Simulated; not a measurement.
## Simulated STM of V(110)-(rectangular two-atom cell)-In, longbridge site

What would an STM show on V(110)-(rectangular two-atom cell)-In, longbridge site at several biases?

Program: an electronic-structure code. Level of theory: plane-wave DFT, PBE, built-in PAW, in the first sound run; inputs show where later runs differ. Results are calculated unless marked as measured.

## 1. The structure

The cell holds 9 atoms: 8 V and 1 In. Its edges and angles: a = 4.271 Å, b = 3.020 Å, c = 26.008 Å, α = 90.0°, β = 90.0°, γ = 90.0°. Vacuum lies along c.

As a file:

```cif
data_structure
_symmetry_space_group_name_H-M 'P 1'
_symmetry_Int_Tables_number 1
_cell_length_a 4.2709
_cell_length_b 3.0200
_cell_length_c 26.0084
_cell_angle_alpha 90.000
_cell_angle_beta 90.000
_cell_angle_gamma 90.000
_cell_volume 335.46
loop_
_atom_site_label
_atom_site_type_symbol
_atom_site_fract_x
_atom_site_fract_y
_atom_site_fract_z
_atom_site_occupancy
V1 V 0.00000 0.00000 0.32682 1
V2 V 0.50000 0.50000 0.32682 1
V3 V 0.00000 0.50000 0.40892 1
V4 V 0.50000 0.00000 0.40892 1
V5 V 0.00000 0.00000 0.49103 1
V6 V 0.50000 0.50000 0.49103 1
V7 V 0.00000 0.50000 0.57314 1
V8 V 0.50000 0.00000 0.57314 1
In9 In 0.00000 0.00000 0.67318 1
```

## 2. Relaxation

The structure is relaxed first, because levels and dipoles at a surface follow the positions of the outer atoms.

input.yaml

```yaml
crystal:
  lattice:
    - [4.2709249584, 0.0, 0.0]
    - [0.0, 3.02, 0.0]
    - [0.0, 0.0, 26.0084058848]
  atoms:
    - { symbol: V, position: [0.0, 0.0, 0.3268174158] }
    - { symbol: V, position: [0.5, 0.5, 0.3268174158] }
    - { symbol: V, position: [0.0, 0.5, 0.4089240427] }
    - { symbol: V, position: [0.5, 0.0, 0.4089240427] }
    - { symbol: V, position: [0.0, 0.0, 0.4910306697] }
    - { symbol: V, position: [0.5, 0.5, 0.4910306697] }
    - { symbol: V, position: [0.0, 0.5, 0.5731372966] }
    - { symbol: V, position: [0.5, 0.0, 0.5731372966] }
    - { symbol: In, position: [0.0, 0.0, 0.6731825842] }
kpoints:
  mp_grid: { grid: [7, 9, 1] }
hamiltonian:
  xc: pbe
scf:
  occupations: { method: fermi_dirac, width: 0.1 }
  convergence: { dr2_threshold: 1.0e-08 }
efield:
  axis: 3
  dipole_correction: true
  ramp_position: 0.97
  ramp_width: 0.06
relax:
  f_tol: 0.015
  max_steps: 90
  constraints: [{ sites: [0, 1, 2, 3] }]
output:
  write_potential: true
  write_density: true
  volumetric_format: npy
```

On the command line:

```bash
$ dft run input.yaml --threads 2 --pin off --max-ram 3072MiB --backend cpu --events-out ev --progress --plain --runs-dir out
```

Numbers of over 12 decimals in the logs are rounded to 6 here.

The log of the run:

```text
Engine: dft, aarch64-unknown-linux-gnu
Pseudopotentials: kind: paw
Pseudopotential: V, paw, valence charge 13, recommended cutoff 420 eV (normal), V.paw
Pseudopotential: In, paw, valence charge 13, recommended cutoff 420 eV (normal), In.paw
Functional definition: PBE
  parameter kappa = 0.804
  parameter beta = 0.066725
  exchange = pbe_x(kappa = kappa, mu = beta*pi^2/3)
  correlation = pbe_c(beta = beta)
Crystal: 9 atoms, lattice volume = 335.461 Å³
Basis set: ecut = 420 eV, 6467 PW (Γ), exchange–correlation on 60×48×360 points (8 copies of the dense FFT grid, shifted against one another)
Bands: 71, of which v1, the nominal top of the filled ones, is band 59 counted from 1 (58 counted from 0)
Symmetry: 4 space group operations
Space group: Pmm2 (ITA 25), of the structure as read, at distance tolerance 6.9e-5 Å
k-points: 20 of 63
Non-local potential: V, projectors of the file, l = 0: 3, l = 1: 2, l = 2: 3, l = 3: 1
Non-local potential: In, projectors of the file, l = 0: 2, l = 1: 2, l = 2: 2, l = 3: 2
PAW form: soft (Blöchl's): semilocal exchange-correlation on the pseudo side does not see the compensation charge
PAW one-centre angular grid: V, 590 points (default); XC on 64 Gauss nodes
PAW one-centre angular grid: In, 590 points (default); XC on 64 Gauss nodes
Initial density: superposition of atomic densities (neutral atoms: chi_scale 0, normalization atom), corrected by the library's trained network
Initial wavefunctions: pseudopotential atomic-orbital guess
Functional: x = pbe(κ = 0.804, μ = 0.219515), c = pbe(β = 0.066725)
SCF iter   1: F=—  HF=-28894.032642 eV  |F-HF|=—  |Δ(HF+E_count)|=         —  Δρ=8.28e-3  dr2=2.88e0  ethr=1.77e-3  p=0.033 e·Å  D=1.79e-2 V/Å  ΔV_dip=-0.47 eV  dr2_dipole=7.06e-1  V_vac-E_F(+/−)=4.42/4.89 eV  ⟨swp⟩=8.3  Hψ=6229  notcnv=0
efield: sawtooth ramp at fractional position 0.9700 (set: `efield.ramp_position`, or a place that a band, a saddle search or an elastic batch's reference lends), width 0.0600; the density the first Hamiltonian is built on has a dipole p = 0.033 e·Å; the dipole correction subtracts the counter field D = 1.79e-2 V/Å, which shifts the + side's vacuum level by -0.47 eV against the − side's; the planar-averaged density in the ramp window peaks in size at 4.7e-5 e/Å³
preconditioner: auto → LDOS  [metal: Δε(μ)=0.038 eV  Ē_g=5.218 eV  σ=0.100 eV  W_gap=0.09  n_scr=62 (ndim 8)  ℏωp=14.8 eV  f_vac=0.521  D(μ)=14.53/eV (n_scr^D=126)  β→1.0]
SCF iter   2: F=—  HF=-28893.999593 eV  |F-HF|=—  |Δ(HF+E_count)|=   3.30e-2  Δρ=2.65e-3  dr2=5.51e-2  ethr=1.77e-3  p=0.021 e·Å  D=1.15e-2 V/Å  ΔV_dip=-0.30 eV  dr2_dipole=1.74e-5  V_vac-E_F(+/−)=4.44/4.73 eV  ⟨swp⟩=2.1  Hψ=1771  notcnv=0
SCF iter   3: F=—  HF=-28893.995484 eV  |F-HF|=—  |Δ(HF+E_count)|=   4.11e-3  Δρ=1.67e-3  dr2=1.45e-2  ethr=4.71e-5  p=0.024 e·Å  D=1.28e-2 V/Å  ΔV_dip=-0.33 eV  dr2_dipole=4.06e-4  V_vac-E_F(+/−)=4.46/4.79 eV  ⟨swp⟩=2.8  Hψ=2871  notcnv=0
SCF iter   4: F=—  HF=-28893.993210 eV  |F-HF|=—  |Δ(HF+E_count)|=   2.27e-3  Δρ=1.90e-4  dr2=3.10e-4  ethr=1.24e-5  p=0.022 e·Å  D=1.20e-2 V/Å  ΔV_dip=-0.31 eV  dr2_dipole=3.35e-5  V_vac-E_F(+/−)=4.46/4.77 eV  ⟨swp⟩=2.2  Hψ=2132  notcnv=0
SCF iter   5: F=—  HF=-28893.993312 eV  |F-HF|=—  |Δ(HF+E_count)|=   1.03e-4  Δρ=7.69e-5  dr2=2.58e-5  ethr=2.65e-7  p=0.022 e·Å  D=1.20e-2 V/Å  ΔV_dip=-0.31 eV  dr2_dipole=1.98e-6  V_vac-E_F(+/−)=4.47/4.78 eV  ⟨swp⟩=2.6  Hψ=2195  notcnv=0
SCF iter   6: F=—  HF=-28893.993393 eV  |F-HF|=—  |Δ(HF+E_count)|=   8.07e-5  Δρ=3.92e-5  dr2=7.39e-6  ethr=2.20e-8  p=0.022 e·Å  D=1.20e-2 V/Å  ΔV_dip=-0.31 eV  dr2_dipole=3.18e-8  V_vac-E_F(+/−)=4.47/4.78 eV  ⟨swp⟩=2.7  Hψ=2556  notcnv=0
SCF iter   7: F=—  HF=-28893.993388 eV  |F-HF|=—  |Δ(HF+E_count)|=   4.57e-6  Δρ=1.35e-5  dr2=1.53e-6  ethr=6.32e-9  p=0.022 e·Å  D=1.21e-2 V/Å  ΔV_dip=-0.31 eV  dr2_dipole=3.12e-8  V_vac-E_F(+/−)=4.47/4.78 eV  ⟨swp⟩=2.8  Hψ=2424  notcnv=0
SCF iter   8: F=—  HF=-28893.993389 eV  |F-HF|=—  |Δ(HF+E_count)|=   9.32e-8  Δρ=5.11e-6  dr2=2.03e-7  ethr=1.30e-9  p=0.023 e·Å  D=1.22e-2 V/Å  ΔV_dip=-0.32 eV  dr2_dipole=2.63e-9  V_vac-E_F(+/−)=4.47/4.79 eV  ⟨swp⟩=2.0  Hψ=1854  notcnv=0
SCF iter   9: F=—  HF=-28893.993389 eV  |F-HF|=—  |Δ(HF+E_count)|=   1.09e-7  Δρ=2.14e-6  dr2=2.93e-8  ethr=1.73e-10  p=0.023 e·Å  D=1.22e-2 V/Å  ΔV_dip=-0.32 eV  dr2_dipole=2.24e-11  V_vac-E_F(+/−)=4.47/4.79 eV  ⟨swp⟩=2.4  Hψ=1969  notcnv=0
SCF iter  10: F=-28893.993389 eV  HF=-28893.993389 eV  |F-HF|=2.43e-9  |Δ(HF+E_count)|=   1.76e-8  Δρ=5.64e-7  dr2=2.19e-9  ethr=8.55e-12  p=0.023 e·Å  D=1.22e-2 V/Å  ΔV_dip=-0.32 eV  dr2_dipole=2.64e-10  V_vac-E_F(+/−)=4.47/4.79 eV  ⟨swp⟩=10.4  Hψ=9455  notcnv=0
SCF 1 converged in 10 iterations: F = -28893.993389 eV  dr2 = 2.19e-9
  greatest PAW one-centre occupation: 1.000 electrons in one spin orbital (limit 2), on the V atom at site 2 (counted from 0), in its partial waves of l = 0
relax step   1: F+E_penalty+E_count = -28893.99338864 eV  Δ(F+E_penalty+E_count) = +0.000e0 eV  max|allowed force component| = 3.075e-1 eV/Å  Δτ_max = 0.0000 Å  (10 SCF iters, accepted)
Initial density: handed on by an earlier stage of this run
Initial wavefunctions: those handed on with the density
iter 1 solved again at ethr=2.28e-3 eV; its pass at ethr=3.10e-3 eV (dr2=2.67e0 eV) is discarded
SCF iter   1: F=—  HF=-28894.151796 eV  |F-HF|=—  |Δ(HF+E_count)|=         —  Δρ=1.16e-2  dr2=2.69e0  ethr=2.28e-3  p=0.023 e·Å  D=1.22e-2 V/Å  ΔV_dip=-0.32 eV  dr2_dipole=7.59e-3  V_vac-E_F(+/−)=4.52/4.84 eV  ⟨swp⟩=1.1  Hψ=4761  notcnv=0
efield: sawtooth ramp at fractional position 0.9700 (set: `efield.ramp_position`, or a place that a band, a saddle search or an elastic batch's reference lends), width 0.0600; the density the first Hamiltonian is built on has a dipole p = 0.023 e·Å; the dipole correction subtracts the counter field D = 1.22e-2 V/Å, which shifts the + side's vacuum level by -0.32 eV against the − side's; the planar-averaged density in the ramp window peaks in size at 6.4e-6 e/Å³
preconditioner: auto → LDOS  [metal: Δε(μ)=0.028 eV  Ē_g=5.245 eV  σ=0.100 eV  W_gap=0.07  n_scr=62 (ndim 8)  ℏωp=14.8 eV  f_vac=0.529  D(μ)=14.16/eV (n_scr^D=126)  β→1.0]
SCF iter   2: F=—  HF=-28894.078169 eV  |F-HF|=—  |Δ(HF+E_count)|=   7.36e-2  Δρ=3.29e-3  dr2=1.14e-1  ethr=2.28e-3  p=0.021 e·Å  D=1.13e-2 V/Å  ΔV_dip=-0.29 eV  dr2_dipole=3.82e-4  V_vac-E_F(+/−)=4.50/4.79 eV  ⟨swp⟩=2.2  Hψ=1994  notcnv=0
[...]
SCF iter   6: F=—  HF=-28894.080563 eV  |F-HF|=—  |Δ(HF+E_count)|=   1.55e-4  Δρ=2.12e-5  dr2=2.03e-6  ethr=1.16e-8  p=0.025 e·Å  D=1.33e-2 V/Å  ΔV_dip=-0.35 eV  dr2_dipole=3.39e-7  V_vac-E_F(+/−)=4.45/4.80 eV  ⟨swp⟩=3.1  Hψ=2672  notcnv=0
SCF iter   7: F=—  HF=-28894.080569 eV  |F-HF|=—  |Δ(HF+E_count)|=   6.67e-6  Δρ=1.04e-5  dr2=4.67e-7  ethr=1.18e-9  p=0.025 e·Å  D=1.33e-2 V/Å  ΔV_dip=-0.35 eV  dr2_dipole=6.42e-8  V_vac-E_F(+/−)=4.45/4.80 eV  ⟨swp⟩=2.5  Hψ=2146  notcnv=0
SCF iter   8: F=—  HF=-28894.080569 eV  |F-HF|=—  |Δ(HF+E_count)|=   2.56e-7  Δρ=3.83e-6  dr2=7.15e-8  ethr=2.71e-10  p=0.025 e·Å  D=1.33e-2 V/Å  ΔV_dip=-0.35 eV  dr2_dipole=1.51e-9  V_vac-E_F(+/−)=4.45/4.80 eV  ⟨swp⟩=2.2  Hψ=2156  notcnv=0
SCF iter   9: F=-28894.080570 eV  HF=-28894.080570 eV  |F-HF|=5.84e-9  |Δ(HF+E_count)|=   5.80e-8  Δρ=1.04e-6  dr2=5.11e-9  ethr=5.80e-12  p=0.025 e·Å  D=1.33e-2 V/Å  ΔV_dip=-0.35 eV  dr2_dipole=1.09e-12  V_vac-E_F(+/−)=4.45/4.80 eV  ⟨swp⟩=8.6  Hψ=10402  notcnv=0
SCF 3 converged in 9 iterations: F = -28894.080570 eV  dr2 = 5.11e-9
relax step   3: F+E_penalty+E_count = -28894.08056951 eV  Δ(F+E_penalty+E_count) = -1.252e-2 eV  max|allowed force component| = 2.159e-2 eV/Å  Δτ_max = 0.1044 Å  (9 SCF iters, accepted)
[...]
relax step   4: F+E_penalty+E_count = -28894.08078847 eV  Δ(F+E_penalty+E_count) = -2.190e-4 eV  max|allowed force component| = 1.540e-2 eV/Å  Δτ_max = 0.0121 Å  (6 SCF iters, accepted)
SCF iter   1: F=—  HF=-28894.080794 eV  |F-HF|=—  |Δ(HF+E_count)|=         —  Δρ=5.58e-4  dr2=2.08e-3  ethr=1.01e-5  p=0.025 e·Å  D=1.34e-2 V/Å  ΔV_dip=-0.35 eV  dr2_dipole=6.31e-5  V_vac-E_F(+/−)=4.45/4.80 eV  ⟨swp⟩=2.0  Hψ=2281  notcnv=0
efield: sawtooth ramp at fractional position 0.9700 (set: `efield.ramp_position`, or a place that a band, a saddle search or an elastic batch's reference lends), width 0.0600; the density the first Hamiltonian is built on has a dipole p = 0.025 e·Å; the dipole correction subtracts the counter field D = 1.34e-2 V/Å, which shifts the + side's vacuum level by -0.35 eV against the − side's; the planar-averaged density in the ramp window peaks in size at 4.8e-6 e/Å³
preconditioner: auto → LDOS  [metal: Δε(μ)=0.002 eV  Ē_g=5.283 eV  σ=0.100 eV  W_gap=0.00  n_scr=62 (ndim 8)  ℏωp=14.8 eV  f_vac=0.532  D(μ)=14.33/eV (n_scr^D=126)  β→1.0]
SCF iter   2: F=—  HF=-28894.080691 eV  |F-HF|=—  |Δ(HF+E_count)|=   1.02e-4  Δρ=2.35e-4  dr2=2.13e-4  ethr=1.78e-6  p=0.025 e·Å  D=1.36e-2 V/Å  ΔV_dip=-0.35 eV  dr2_dipole=1.17e-6  V_vac-E_F(+/−)=4.45/4.80 eV  ⟨swp⟩=1.9  Hψ=1761  notcnv=0
SCF iter   3: F=—  HF=-28894.080698 eV  |F-HF|=—  |Δ(HF+E_count)|=   6.80e-6  Δρ=1.11e-4  dr2=5.72e-5  ethr=1.82e-7  p=0.025 e·Å  D=1.35e-2 V/Å  ΔV_dip=-0.35 eV  dr2_dipole=2.82e-7  V_vac-E_F(+/−)=4.45/4.80 eV  ⟨swp⟩=2.4  Hψ=2115  notcnv=0
SCF iter   4: F=—  HF=-28894.080852 eV  |F-HF|=—  |Δ(HF+E_count)|=   1.53e-4  Δρ=1.40e-5  dr2=7.34e-7  ethr=4.89e-8  p=0.025 e·Å  D=1.35e-2 V/Å  ΔV_dip=-0.35 eV  dr2_dipole=5.30e-9  V_vac-E_F(+/−)=4.45/4.80 eV  ⟨swp⟩=2.1  Hψ=1846  notcnv=0
SCF iter   5: F=—  HF=-28894.080841 eV  |F-HF|=—  |Δ(HF+E_count)|=   1.05e-5  Δρ=6.12e-6  dr2=1.65e-7  ethr=6.27e-10  p=0.025 e·Å  D=1.35e-2 V/Å  ΔV_dip=-0.35 eV  dr2_dipole=2.51e-9  V_vac-E_F(+/−)=4.45/4.80 eV  ⟨swp⟩=3.4  Hψ=2794  notcnv=0
SCF iter   6: F=—  HF=-28894.080841 eV  |F-HF|=—  |Δ(HF+E_count)|=   2.38e-8  Δρ=1.67e-6  dr2=1.34e-8  ethr=1.41e-10  p=0.025 e·Å  D=1.35e-2 V/Å  ΔV_dip=-0.35 eV  dr2_dipole=3.18e-10  V_vac-E_F(+/−)=4.45/4.80 eV  ⟨swp⟩=2.0  Hψ=1954  notcnv=0
SCF iter   7: F=-28894.080841 eV  HF=-28894.080841 eV  |F-HF|=5.38e-9  |Δ(HF+E_count)|=   7.56e-9  Δρ=5.37e-7  dr2=1.35e-9  ethr=8.55e-12  p=0.025 e·Å  D=1.35e-2 V/Å  ΔV_dip=-0.35 eV  dr2_dipole=2.61e-11  V_vac-E_F(+/−)=4.45/4.80 eV  ⟨swp⟩=10.1  Hψ=9415  notcnv=0
SCF 5 converged in 7 iterations: F = -28894.080841 eV  dr2 = 1.35e-9
relax step   5: F+E_penalty+E_count = -28894.08084101 eV  Δ(F+E_penalty+E_count) = -5.254e-5 eV  max|allowed force component| = 1.178e-2 eV/Å  Δτ_max = 0.0056 Å  (7 SCF iters, accepted)
NSCF: frozen V_eff on 20 k-points
the band table was solved once a step of the walk had ended and its energy, with any forces and stress, was formed, with the checks that follow a solve (6614 applications of the Hamiltonian). They found nothing against the state; the energy, forces and stress were not computed again (output.eigenvalues in the input reference)
WARN: The output density's exchange-correlation potential varies sharply where the density is thin. Do not read a vacuum level from v_tot or v_xc, or from such a field of the output density. On a cell that repeats whose density bears no net charge and no dipole along the vacuum's axis use v_es (v_loc + v_h of the components); under efield.dipole_correction with no amplitude use v_es + v_field, which holds any externa [...]
SCF converged after 7 iterations
Free energy (F): -28894.080841 eV
Harris-Foulkes:  -28894.080841 eV  (|F-HF|=5.38e-9)
Internal energy: -28893.610621 eV  (E = F + TS)
E sigma→0 (E₀):  -28893.845731 eV
Entropy (-TS):   -0.470220 eV (-52.247 meV/atom)
Fermi energy:    3.471007 eV
Dipole field:    D = 0.013531 V/Å  (p = 0.025086 e·Å, saw-weighted, corrected)
Work function:   Φ+ = 4.4487 eV   Φ− = 4.8007 eV
Levels:          The Fermi level and band energies are counted from a zero that moves with the ramp; work functions are not
--- Per-component energies (eV) ---
  E_band       = -2629.712891
  E_kinetic    = 2923.363517
  E_local      = -171368.346961  (includes V_loc(G=0)·N_el)
  E_nonlocal   = 6.264507
  E_hartree    = 84553.549991
  E_xc         = -1253.501892
  E_vxc        = -1414.737057  (∫ρ·V_xc dr)
  E_paw        = -13056.081116  (= ΣΔE_a)
  E_vpaw       = -1884.518375  (= ΣTr[D̂ρ^β])
  E_aug_tail   = 0.002149  (compensation charges beyond the density's cutoff)
  E_efield     = 0.000170  (sawtooth field / dipole correction)
  E_vefield    = 1.163379  (∫n·V_field dr)
  E_ewald      = 69301.139014
  E_smearing   = -0.470220  (= −TS)
  E_closure    = 0.000000  (closes the sum)
  Σ components = -28894.080841   (vs F -28894.080841, Δ=0.00e0)
--- Forces (eV/Å), atoms counted from 1 ---
  atom   1  V      0.00000000     0.00000000     0.56100067
  atom   2  V      0.00000000     0.00000000     0.54008470
  atom   3  V      0.00000000     0.00000000    -0.57186253
  atom   4  V      0.00000000     0.00000000    -0.53025175
  atom   5  V      0.00000000     0.00000000    -0.00745067
  atom   6  V      0.00000000     0.00000000     0.01177827
  atom   7  V      0.00000000     0.00000000    -0.00307038
  atom   8  V      0.00000000     0.00000000    -0.00417143
  atom   9  In     0.00000000     0.00000000     0.00394446
  max |Σ_I F_I| component: 1.32e-6 eV/Å
--- Band table (eV; the first three rows and the last of 20) ---
  k-point 0: bands = [... 55 lower, 3.4703, 3.7296, 3.7327, 3.9119, 3.9216, 4.2134, 4.5996, 4.7626, ... 8 higher]
  k-point 1: bands = [... 55 lower, 3.2402, 3.5010, 3.6898, 3.8138, 4.0462, 4.1379, 4.2896, 4.3637, ... 8 higher]
  k-point 2: bands = [... 55 lower, 3.0638, 3.1751, 3.5881, 3.5960, 3.7257, 3.8940, 3.9724, 4.3876, ... 8 higher]
  k-point 19: bands = [... 55 lower, 3.1180, 3.2782, 3.3806, 3.6659, 4.2216, 4.3463, 4.5065, 4.6759, ... 8 higher]
--- Relaxed structure (5 steps of the walk, 5 accepted, 0 SCFs on fresh bases) ---
  F+E_penalty+E_count = -28894.08084101 eV   max|allowed force component| = 1.178e-2 eV/Å
  atoms:
    - { symbol: V, position: [0.0, 0.0, 0.326817] }
    - { symbol: V, position: [0.500000, 0.500000, 0.326817] }
    - { symbol: V, position: [0.0, 0.500000, 0.408924] }
    - { symbol: V, position: [0.500000, 0.0, 0.408924] }
    - { symbol: V, position: [0.0, 0.0, 0.489177] }
    - { symbol: V, position: [0.500000, 0.500000, 0.489601] }
    - { symbol: V, position: [0.0, 0.500000, 0.566833] }
    - { symbol: V, position: [0.500000, 0.0, 0.566521] }
    - { symbol: In, position: [0.0, 0.0, 0.662175] }
```

The job ended after 3.9 min (2 threads of Arm Neoverse N1, shared host; peak memory 0.85 GiB).

This run has no spin polarisation, although V can carry a moment.

The steps of the relaxation:

```csv
step,energy less that of the first step (eV),largest force component (eV/Å)
1,0.0000,0.3075
2,-0.0747,0.1697
3,-0.0872,0.0216
4,-0.0874,0.0154
5,-0.0875,0.0118
```

Forces are held to the 4 operations that the run works with; a distortion that breaks them can't arise in this run.

The atoms that moved most (Å):

```csv
atom,dx,dy,dz,length
In9,0.000,0.000,-0.286,0.286
V8,0.000,0.000,-0.172,0.172
V7,0.000,0.000,-0.164,0.164
V5,0.000,0.000,-0.048,0.048
V6,0.000,0.000,-0.037,0.037
```

This step gave:

| Item | Value |
| --- | --- |
| energy at zero smearing | -28893.8457 eV |
| work function, upper face | 4.449 eV |
| work function, lower face | 4.801 eV |
| dipole along the normal | 0.02509 e·Å |
| step between the vacuum levels | -0.3519 eV |

The relaxation took 5 steps and lowered the energy by 0.087 eV; the largest force on the free atoms ends at 0.012 eV/Å.

The work function of the upper face is 4.45 eV.

(Part 1 of 3 ends here.)

[Logs are printed without paths, hosts, clocks, repeated set-up lines and the standing remarks that a program may print on its own settings, such as how far it seeks lower states.]

[Hosts, paths, dates, database ids (printed as entryN), source tags and the programs' standing remarks are cut or masked in the printed files.]
